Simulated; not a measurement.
**The 2H-WTe2 bilayer (2H stacking) under a gate**

How does the 2H-WTe2 bilayer (2H stacking) take up charge from its gate?

Calculated with an electronic-structure code; plane-wave DFT, PBE-D3(BJ), built-in PAW.

## (1) Starting point

The cell holds 6 atoms: 4 Te and 2 W. Its edges and angles: a = 3.550 Å, b = 3.550 Å, c = 53.567 Å, α = 90.0°, β = 90.0°, γ = 120.0°. Regions: layer 1: 2H-WTe2, 3 atoms (2 Te and 1 W); layer 2: 2H-WTe2, 3 atoms (2 Te and 1 W). Vacuum lies along c.

As a file:

```cif
data_structure
_symmetry_space_group_name_H-M 'P 1'
_symmetry_Int_Tables_number 1
_cell_length_a 3.5500
_cell_length_b 3.5500
_cell_length_c 53.5673
_cell_angle_alpha 90.000
_cell_angle_beta 90.000
_cell_angle_gamma 120.000
_cell_volume 584.64
loop_
_atom_site_label
_atom_site_type_symbol
_atom_site_fract_x
_atom_site_fract_y
_atom_site_fract_z
_atom_site_occupancy
Te1 Te 0.33333 0.66667 0.39483 1
W2 W 0.00000 0.00000 0.43201 1
Te3 Te 0.33333 0.66667 0.46920 1
Te4 Te 0.00000 0.00000 0.53080 1
W5 W 0.33333 0.66667 0.56799 1
Te6 Te 0.00000 0.00000 0.60517 1
```

## (2) Relaxing the slab

The starting cell is a guess, so the in-plane lattice and the atoms are relaxed first, with the slab cut off from its images along the normal.

input.yaml reads:

```yaml
crystal:
  lattice:
    - [3.55, 0.0, 0.0]
    - [-1.775, 3.0743901834, 0.0]
    - [0.0, 0.0, 53.5672636854]
  atoms:
    - { symbol: Te, position: [0.3333333333, 0.6666666667, 0.3948306959] }
    - { symbol: W, position: [0.0, 0.0, 0.4320141506] }
    - { symbol: Te, position: [0.3333333333, 0.6666666667, 0.4691976053] }
    - { symbol: Te, position: [0.0, 0.0, 0.5308023947] }
    - { symbol: W, position: [0.3333333333, 0.6666666667, 0.5679858494] }
    - { symbol: Te, position: [0.0, 0.0, 0.6051693041] }
  periodic: [true, true, false]
kpoints:
  mp_grid: { grid: [12, 12, 1] }
hamiltonian:
  xc: pbe
  dispersion: d3bj
scf:
  occupations: { method: fermi_dirac, width: 0.05 }
  convergence: { dr2_threshold: 1.0e-09 }
relax:
  f_tol: 0.004
  max_steps: 90
  cell: {}
output:
  write_potential: true
  write_density: true
  volumetric_format: npy
```

Run with:

```
dft run input.yaml --threads 4 --pin off --max-ram 16384MiB --backend cpu --events-out ev --progress --plain --runs-dir out
```

Numbers of over 12 decimals in the logs are rounded to 6 here.

Output:

```text
Warning: relax.cell: scf.convergence.dr2_threshold = 1e-9 eV is looser than the 1.32656342382e-10 eV advised for a relaxation that steers and ends on the stress (1e-10 eV for each atom of the cell: 6, times the square of relax.cell.stress_2d_tol = 0.05 N/m over 21.3 Å (the atoms' height at the walk's start and 5 Å past either face), 2.351e-2 GPa, over a crystal's default 0.05). What an SCF threshold leaves in a stress goes as its square root, and in the free energy as the threshold itself, and one threshold admits the most on a small cell: [figures from the program's tests cut] Set scf.convergence.dr2_threshold to 1.32656342382e-10 eV or tighter. [rest of the remark cut]
Engine: dft, x86_64-unknown-linux-gnu
Pseudopotentials: kind: paw
Pseudopotential: Te, paw, valence charge 16, recommended cutoff 420 eV (normal), Te.paw
Pseudopotential: W, paw, valence charge 14, recommended cutoff 420 eV (normal), W.paw
Functional definition: PBE
  parameter kappa = 0.804
  parameter beta = 0.066725
  exchange = pbe_x(kappa = kappa, mu = beta*pi^2/3)
  correlation = pbe_c(beta = beta)
Crystal: 6 atoms, lattice volume = 584.638 Å³
Basis set: ecut = 420 eV, 11297 PW (Γ), exchange–correlation on 48×48×720 points (8 copies of the dense FFT grid, shifted against one another)
Bands: 56, of which v1, the nominal top of the filled ones, is band 46 counted from 1 (45 counted from 0)
Symmetry: 12 space group operations
Space group: P-3m1 (ITA 164), of the structure as read, at distance tolerance 8.4e-5 Å
k-points: 19 of 144
Non-local potential: Te, projectors of the file, l = 0: 2, l = 1: 2, l = 2: 2, l = 3: 2
Non-local potential: W, projectors of the file, l = 0: 3, l = 1: 2, l = 2: 2, l = 3: 1
PAW form: soft (Blöchl's): semilocal exchange-correlation on the pseudo side does not see the compensation charge
PAW one-centre angular grid: Te, 590 points (default); XC on 64 Gauss nodes
PAW one-centre angular grid: W, 590 points (default); XC on 64 Gauss nodes
Initial density: superposition of atomic densities (neutral atoms: chi_scale 0, normalization atom), corrected by the library's trained network
Initial wavefunctions: pseudopotential atomic-orbital guess
Functional: x = pbe(κ = 0.804, μ = 0.219515), c = pbe(β = 0.066725)
SCF iter   1: F=—  HF=-48691.701483 eV  |F-HF|=—  |Δ(HF+E_count)|=         —  Δρ=2.38e-3  dr2=1.07e-1  ethr=1.77e-3  ⟨swp⟩=16.7  Hψ=6704  notcnv=0
preconditioner: auto → Resta (q_TF=auto, 2.005 Å⁻¹)  ε∞=2.7  [insulator: Δε(μ)=0.716 eV  Ē_g=7.014 eV  σ=0.050 eV  W_gap=1.00  n_scr=34 (ndim 8)  ℏωp=9.2 eV  f_vac=0.715  D(μ)=0.00/eV (n_scr^D=0)  ε∞_Penn≈2.7  vacuum switching on, ρ_ref=3.6e-3 e/Å³]
SCF iter   2: F=—  HF=-48691.720803 eV  |F-HF|=—  |Δ(HF+E_count)|=   1.93e-2  Δρ=1.89e-3  dr2=3.17e-1  ethr=1.16e-4  ⟨swp⟩=4.1  Hψ=2164  notcnv=0  defer=36
SCF iter   3: F=—  HF=-48691.702301 eV  |F-HF|=—  |Δ(HF+E_count)|=   1.85e-2  Δρ=1.05e-3  dr2=1.61e-2  ethr=1.16e-4  ⟨swp⟩=3.7  Hψ=1696  notcnv=0  defer=36
SCF iter   4: F=—  HF=-48691.704186 eV  |F-HF|=—  |Δ(HF+E_count)|=   1.89e-3  Δρ=3.30e-4  dr2=1.82e-3  ethr=1.75e-5  ⟨swp⟩=2.8  Hψ=1423  notcnv=0  defer=36
SCF iter   5: F=—  HF=-48691.704315 eV  |F-HF|=—  |Δ(HF+E_count)|=   1.29e-4  Δρ=2.22e-4  dr2=1.29e-3  ethr=1.98e-6  ⟨swp⟩=3.0  Hψ=1598  notcnv=0  defer=36
SCF iter   6: F=—  HF=-48691.704236 eV  |F-HF|=—  |Δ(HF+E_count)|=   7.93e-5  Δρ=1.01e-4  dr2=2.47e-4  ethr=1.40e-6  ⟨swp⟩=2.1  Hψ=1256  notcnv=0  defer=36
SCF iter   7: F=—  HF=-48691.704221 eV  |F-HF|=—  |Δ(HF+E_count)|=   1.47e-5  Δρ=2.15e-5  dr2=9.25e-6  ethr=2.68e-7  ⟨swp⟩=2.7  Hψ=1510  notcnv=0  defer=36
SCF iter   8: F=—  HF=-48691.704204 eV  |F-HF|=—  |Δ(HF+E_count)|=   1.71e-5  Δρ=4.79e-6  dr2=5.75e-7  ethr=1.01e-8  ⟨swp⟩=3.1  Hψ=1548  notcnv=0  defer=36
SCF iter   9: F=—  HF=-48691.704260 eV  |F-HF|=—  |Δ(HF+E_count)|=   5.63e-5  Δρ=7.86e-7  dr2=8.58e-9  ethr=6.25e-10  ⟨swp⟩=3.3  Hψ=1918  notcnv=0  defer=36
SCF iter  10: F=-48691.704260 eV  HF=-48691.704260 eV  |F-HF|=2.15e-9  |Δ(HF+E_count)|=   1.05e-8  Δρ=2.15e-7  dr2=3.28e-10  ethr=1.09e-12  ⟨swp⟩=11.2  Hψ=9449  notcnv=0
SCF 1 converged in 10 iterations: F = -48691.704260 eV  dr2 = 3.28e-10
  greatest PAW one-centre occupation: 1.000 electrons in one spin orbital (limit 2), on the W atom at site 4 (counted from 0), in its partial waves of l = 0
relax step   1: F+E_penalty+E_count = -48691.70426043 eV  Δ(F+E_penalty+E_count) = +0.000e0 eV  max|allowed force component| = 2.106e0 eV/Å  Δτ_max = 0.0000 Å  P = -11.119 N/m  Ω = 584.638 Å³  fix = [c, alpha, beta]  reactions: c -0.000 N/m  (10 SCF iters, accepted)
Crystal: 6 atoms, lattice volume = 574.429 Å³
Basis set: ecut = 420 eV, 11177 PW (Γ), exchange–correlation on 48×48×720 points (8 copies of the dense FFT grid, shifted against one another)
Initial density: handed on by an earlier stage of this run
Initial wavefunctions: those handed on with the density
iter 1 solved again at ethr=7.69e-4 eV; its pass at ethr=3.10e-3 eV (dr2=7.08e-1 eV) is discarded
SCF iter   1: F=—  HF=-48692.626683 eV  |F-HF|=—  |Δ(HF+E_count)|=         —  Δρ=7.67e-3  dr2=7.17e-1  ethr=7.69e-4  ⟨swp⟩=2.1  Hψ=7271  notcnv=0
preconditioner: auto → Resta (q_TF=auto, 2.011 Å⁻¹)  ε∞=2.5  [insulator: Δε(μ)=0.999 eV  Ē_g=7.580 eV  σ=0.050 eV  W_gap=1.00  n_scr=34 (ndim 8)  ℏωp=9.3 eV  f_vac=0.722  D(μ)=0.00/eV (n_scr^D=0)  ε∞_Penn≈2.5  vacuum switching on, ρ_ref=4.2e-3 e/Å³]
SCF iter   2: F=—  HF=-48692.612918 eV  |F-HF|=—  |Δ(HF+E_count)|=   1.38e-2  Δρ=5.69e-3  dr2=7.08e-1  ethr=7.69e-4  ⟨swp⟩=4.3  Hψ=1962  notcnv=0
SCF iter   3: F=—  HF=-48692.525127 eV  |F-HF|=—  |Δ(HF+E_count)|=   8.78e-2  Δρ=2.36e-3  dr2=2.60e-2  ethr=7.69e-4  ⟨swp⟩=3.8  Hψ=1858  notcnv=0  defer=43
SCF iter   4: F=—  HF=-48692.518981 eV  |F-HF|=—  |Δ(HF+E_count)|=   6.15e-3  Δρ=4.06e-4  dr2=7.81e-4  ethr=2.82e-5  ⟨swp⟩=3.4  Hψ=1782  notcnv=0  defer=46
SCF iter   5: F=—  HF=-48692.519050 eV  |F-HF|=—  |Δ(HF+E_count)|=   6.86e-5  Δρ=1.33e-4  dr2=1.44e-3  ethr=8.49e-7  ⟨swp⟩=3.7  Hψ=2301  notcnv=0  defer=46
SCF iter   6: F=—  HF=-48692.518944 eV  |F-HF|=—  |Δ(HF+E_count)|=   1.06e-4  Δρ=6.06e-5  dr2=7.03e-5  ethr=8.49e-7  ⟨swp⟩=2.9  Hψ=1345  notcnv=0  defer=46
SCF iter   7: F=—  HF=-48692.519005 eV  |F-HF|=—  |Δ(HF+E_count)|=   6.08e-5  Δρ=1.76e-5  dr2=3.30e-6  ethr=7.64e-8  ⟨swp⟩=2.9  Hψ=1517  notcnv=0  defer=46
SCF iter   8: F=—  HF=-48692.519063 eV  |F-HF|=—  |Δ(HF+E_count)|=   5.82e-5  Δρ=3.22e-6  dr2=1.39e-7  ethr=3.59e-9  ⟨swp⟩=3.3  Hψ=1999  notcnv=0  defer=46
[...]
SCF iter   7: F=—  HF=-48692.572448 eV  |F-HF|=—  |Δ(HF+E_count)|=   1.35e-5  Δρ=3.06e-5  dr2=3.24e-5  ethr=1.31e-7  ⟨swp⟩=3.3  Hψ=1698  notcnv=0  defer=13
SCF iter   8: F=—  HF=-48692.572439 eV  |F-HF|=—  |Δ(HF+E_count)|=   8.91e-6  Δρ=8.86e-6  dr2=1.10e-6  ethr=3.52e-8  ⟨swp⟩=2.6  Hψ=1326  notcnv=0  defer=13
SCF iter   9: F=—  HF=-48692.572497 eV  |F-HF|=—  |Δ(HF+E_count)|=   5.81e-5  Δρ=2.20e-6  dr2=5.45e-8  ethr=1.19e-9  ⟨swp⟩=3.1  Hψ=2142  notcnv=0  defer=13
SCF iter  10: F=—  HF=-48692.572497 eV  |F-HF|=—  |Δ(HF+E_count)|=   1.98e-8  Δρ=5.19e-7  dr2=3.04e-9  ethr=5.93e-11  ⟨swp⟩=3.6  Hψ=2051  notcnv=0  defer=13
SCF iter  11: F=-48692.572497 eV  HF=-48692.572497 eV  |F-HF|=1.75e-10  |Δ(HF+E_count)|=   3.14e-9  Δρ=1.43e-7  dr2=2.56e-10  ethr=1.09e-12  ⟨swp⟩=13.1  Hψ=8303  notcnv=0
SCF 3 converged in 11 iterations: F = -48692.572497 eV  dr2 = 2.56e-10
relax step   3: F+E_penalty+E_count = -48692.57249675 eV  Δ(F+E_penalty+E_count) = -5.343e-2 eV  max|allowed force component| = 9.453e-2 eV/Å  Δτ_max = 0.1935 Å  P = +0.131 N/m  Ω = 566.796 Å³  energy of the carried Pulay correction = +9.386e-4 eV  fix = [c, alpha, beta]  reactions: c +0.000 N/m  (11 SCF iters, accepted)
[...]
relax step   4: F+E_penalty+E_count = -48692.57635774 eV  Δ(F+E_penalty+E_count) = -3.861e-3 eV  max|allowed force component| = 5.950e-3 eV/Å  Δτ_max = 0.0484 Å  P = +0.028 N/m  Ω = 569.640 Å³  energy of the carried Pulay correction = +7.870e-4 eV  fix = [c, alpha, beta]  reactions: c +0.000 N/m  (10 SCF iters, accepted)
[...]
relax step   5: F+E_penalty+E_count = -48692.57638457 eV  Δ(F+E_penalty+E_count) = -2.683e-5 eV  max|allowed force component| = 7.174e-3 eV/Å  Δτ_max = 0.0087 Å  P = +0.018 N/m  Ω = 569.702 Å³  energy of the carried Pulay correction = +7.837e-4 eV  fix = [c, alpha, beta]  reactions: c +0.000 N/m  (9 SCF iters, accepted)
[...]
relax step   6: F+E_penalty+E_count = -48692.57639498 eV  Δ(F+E_penalty+E_count) = -1.041e-5 eV  max|allowed force component| = 6.455e-4 eV/Å  Δτ_max = 0.0027 Å  P = +0.006 N/m  Ω = 569.830 Å³  energy of the carried Pulay correction = +7.769e-4 eV  fix = [c, alpha, beta]  reactions: c +0.000 N/m  (8 SCF iters, accepted)
Initial wavefunctions: pseudopotential atomic-orbital guess (no wavefunctions were taken with the density)
iter 1 solved again at ethr=3.63e-7 eV; its pass at ethr=3.10e-3 eV (dr2=3.34e-4 eV) is discarded
SCF iter   1: F=—  HF=-48692.575500 eV  |F-HF|=—  |Δ(HF+E_count)|=         —  Δρ=1.98e-5  dr2=3.12e-7  ethr=3.63e-7  ⟨swp⟩=6.1  Hψ=11680  notcnv=0
eigensolver tolerance schedule: the retry pair's looser diagonalisation over-reported the residual by 1068.54 of it (diagonalisation noise at 0.14 of the residual, at the tolerance the schedule requests for it); recorded, not acted on — ethr = c·dr2/N_el stays at c = 1.0e-1
SCF iter   2: F=—  HF=-48692.575554 eV  |F-HF|=—  |Δ(HF+E_count)|=   5.35e-5  Δρ=1.01e-5  dr2=8.56e-8  ethr=3.39e-10  ⟨swp⟩=5.0  Hψ=3341  notcnv=0
SCF iter   3: F=—  HF=-48692.575554 eV  |F-HF|=—  |Δ(HF+E_count)|=   1.04e-7  Δρ=2.37e-6  dr2=9.64e-8  ethr=9.30e-11  ⟨swp⟩=3.0  Hψ=2142  notcnv=0
SCF iter   4: F=—  HF=-48692.575554 eV  |F-HF|=—  |Δ(HF+E_count)|=   7.23e-9  Δρ=1.21e-6  dr2=1.21e-8  ethr=9.30e-11  ⟨swp⟩=2.9  Hψ=1661  notcnv=0
SCF iter   5: F=—  HF=-48692.575554 eV  |F-HF|=—  |Δ(HF+E_count)|=  3.93e-10  Δρ=4.05e-7  dr2=3.97e-9  ethr=1.31e-11  ⟨swp⟩=3.2  Hψ=1716  notcnv=0
SCF iter   6: F=-48692.575554 eV  HF=-48692.575554 eV  |F-HF|=1.75e-10  |Δ(HF+E_count)|=  4.95e-10  Δρ=1.69e-7  dr2=5.95e-11  ethr=1.09e-12  ⟨swp⟩=16.7  Hψ=9918  notcnv=0
SCF 7 converged in 6 iterations: F = -48692.575554 eV  dr2 = 5.95e-11
relax step   7: F+E_penalty+E_count = -48692.57555388 eV  Δ(F+E_penalty+E_count) = +8.411e-4 eV  max|allowed force component| = 7.171e-4 eV/Å  Δτ_max = 0.0000 Å  P = +0.009 N/m  Ω = 569.830 Å³  fix = [c, alpha, beta]  reactions: c +0.000 N/m  stress off target by 9.49e-3 N/m on what of the cell is left free  SCF on the basis re-selected at this cell (its energy is not comparable with the rows above)  (6 SCF iters)
basis re-selected at this cell: Δ(F+E_penalty+E_count) = +8.411e-4 eV, ΔP = +0.003 N/m vs the last step (what re-selecting the basis moved, of the pressure what is left beyond the Pulay correction that the steps carried, after the strain that the cell walked since its last selection, with what the two solves' SCF thresholds leave and, on support functions, any second-order correction that the steps lacked; it is no m [...]
WARN: The output density's exchange-correlation potential varies sharply where the density is thin. Do not read a vacuum level from v_tot or v_xc, or from such a field of the output density. On a cell that repeats whose density bears no net charge and no dipole along the vacuum's axis use v_es (v_loc + v_h of the components); under efield.dipole_correction with no amplitude use v_es + v_field, which holds any externa [...]
SCF converged after 6 iterations
Free energy (F): -48692.575554 eV
Harris-Foulkes:  -48692.575554 eV  (|F-HF|=1.75e-10)
Internal energy: -48692.575550 eV  (E = F + TS)
E sigma→0 (E₀):  -48692.575552 eV
Entropy (-TS):   -0.000004 eV (-0.001 meV/atom)
Fermi energy:    -4.089056 eV
--- Per-component energies (eV) ---
  E_band       = -2811.497515
  E_kinetic    = 1627.518001
  E_local      = -656318.145066  (includes V_loc(G=0)·N_el)
  E_nonlocal   = -1236.570082
  E_hartree    = 327892.789601
  E_xc         = -1032.305539
  E_vxc        = -896.102812  (∫ρ·V_xc dr)
  E_paw        = -35776.983208  (= ΣΔE_a)
  E_vpaw       = -1773.776745  (= ΣTr[D̂ρ^β])
  E_aug_tail   = -0.000819  (compensation charges beyond the density's cutoff)
  E_ewald      = 316153.915204
  E_disp       = -2.793642  (pairwise vdW)
  E_smearing   = -0.000004  (= −TS)
  E_closure    = -0.000000  (closes the sum)
  Σ components = -48692.575554   (vs F -48692.575554, Δ=0.00e0)
--- Forces (eV/Å), atoms counted from 1 ---
  atom   1  Te     0.00000000     0.00000000    -0.00071713
  atom   2  W      0.00000000    -0.00000000     0.00022028
  atom   3  Te     0.00000000     0.00000000    -0.00014308
  atom   4  Te     0.00000000    -0.00000000     0.00014308
  atom   5  W      0.00000000     0.00000000    -0.00022028
  atom   6  Te    -0.00000000    -0.00000000     0.00071713
  max |Σ_I F_I| component: 5.78e-18 eV/Å
--- 2D stress c σ (N/m, compression-positive) ---
        0.009495       0.000000      -0.000000
        0.000000       0.009495       0.000000
       -0.000000       0.000000       0.000000
  P = ½ c Tr σ = 0.0095 N/m
--- Band table (eV; the first three rows and the last of 19) ---
  k-point 0: bands = [... 42 lower, -5.4670, -5.4670, -5.4350, -4.6008, -1.5439, -1.5439, -1.4357, -1.4357, ... 6 higher]
  k-point 1: bands = [... 42 lower, -5.5667, -5.4700, -5.3874, -4.6630, -1.8735, -1.8201, -1.7632, -1.7080, ... 6 higher]
  k-point 2: bands = [... 42 lower, -5.8503, -5.5850, -5.4298, -5.0196, -2.6593, -2.4833, -2.2555, -2.0931, ... 6 higher]
  k-point 18: bands = [... 42 lower, -6.6083, -6.6083, -4.7723, -4.5752, -3.4326, -3.4326, -3.0196, -2.3464, ... 6 higher]
  the weakly bound empty levels are not read free of the cell's end (no_gap_told)
--- Relaxed structure (6 steps of the walk, 6 accepted, 1 SCFs on fresh bases) ---
  F+E_penalty+E_count = -48692.57555388 eV   max|allowed force component| = 7.171e-4 eV/Å   (the final SCF, on the basis selected at the relaxed cell)
  cell:  # Å, volume = 569.8302 Å³
    - [3.504755, 0, 0]
    - [-1.752378, 3.035207, 0]
    - [0, 0, 53.5672636854]
  atoms:
    - { symbol: Te, position: [0.333333, 0.666667, 0.401842] }
    - { symbol: W, position: [1.0503519116860857e-17, -4.838190080858177e-17, 0.435896] }
    - { symbol: Te, position: [0.333333, 0.666667, 0.469979] }
    - { symbol: Te, position: [9.000036969648685e-18, -5.13888651030061e-17, 0.530021] }
    - { symbol: W, position: [0.333333, 0.666667, 0.564104] }
    - { symbol: Te, position: [6.991484915949063e-18, -5.540596921040537e-17, 0.598158] }
```

Elapsed: 52 s, on 4 threads of Intel Xeon Platinum 8488C (Sapphire Rapids), shared host; peak memory 1.5 GiB; 3.3 min of CPU time.

Relaxation path:

| step | energy less that of the first step (eV) | largest force component (eV/Å) | volume (Å³) |
| --- | --- | --- | --- |
| 1 | 0.0000 | 2.1063 | 584.64 |
| 2 | -0.8148 | 0.3454 | 574.43 |
| 3 | -0.8682 | 0.0945 | 566.80 |
| 4 | -0.8721 | 0.0060 | 569.64 |
| 5 | -0.8721 | 0.0072 | 569.70 |
| 6 | -0.8721 | 0.0006 | 569.83 |
| 7* | -0.8713 | 0.0007 | 569.83 |

Relaxation steps marked * repeat the geometry before them on a plane-wave basis chosen anew for their cell, so energy and pressure can jump there.

The run keeps the 12 symmetry operations that it works with, so distortions that break them were not tested.

| cell as run | before | after | change |
| --- | --- | --- | --- |
| a (Å) | 3.550 | 3.505 | -1.3 % |
| b (Å) | 3.550 | 3.505 | -1.3 % |

The atoms that moved most (Å, along periodic axes as changes of fractional coordinates times the final cell, across vacuum about the mean position):

```
atom     dx     dy      dz  length
 Te6  0.000  0.000  -0.376   0.376
 Te1  0.000  0.000   0.376   0.376
  W5  0.000  0.000  -0.208   0.208
  W2  0.000  0.000   0.208   0.208
 Te3  0.000  0.000   0.042   0.042
 Te4  0.000  0.000  -0.042   0.042
```

Final coordinates:

```cif
data_structure
_symmetry_space_group_name_H-M 'P 1'
_symmetry_Int_Tables_number 1
_cell_length_a 3.5048
_cell_length_b 3.5048
_cell_length_c 53.5673
_cell_angle_alpha 90.000
_cell_angle_beta 90.000
_cell_angle_gamma 120.000
_cell_volume 569.83
loop_
_atom_site_label
_atom_site_type_symbol
_atom_site_fract_x
_atom_site_fract_y
_atom_site_fract_z
_atom_site_occupancy
Te1 Te 0.33333 0.66667 0.40184 1
W2 W 0.00000 0.00000 0.43590 1
Te3 Te 0.33333 0.66667 0.46998 1
Te4 Te 0.00000 0.00000 0.53002 1
W5 W 0.33333 0.66667 0.56410 1
Te6 Te 0.00000 0.00000 0.59816 1
```

The lattice constant a goes from 3.550 to 3.505 Å.

(Continued in part 2 of 3.)

[Logs are printed without paths, hosts, clocks, repeated set-up lines and the standing remarks that a program may print on its own settings, such as how far it seeks lower states.]

[Hosts, paths, dates, database ids (printed as entryN), source tags and the programs' standing remarks are cut or masked in the printed files.]

[Maps of the electrostatic potential energy from the program leave out the sawtooth potential of an applied field or a dipole correction, so their vacuum need not be flat; planar profiles and work functions include it.]
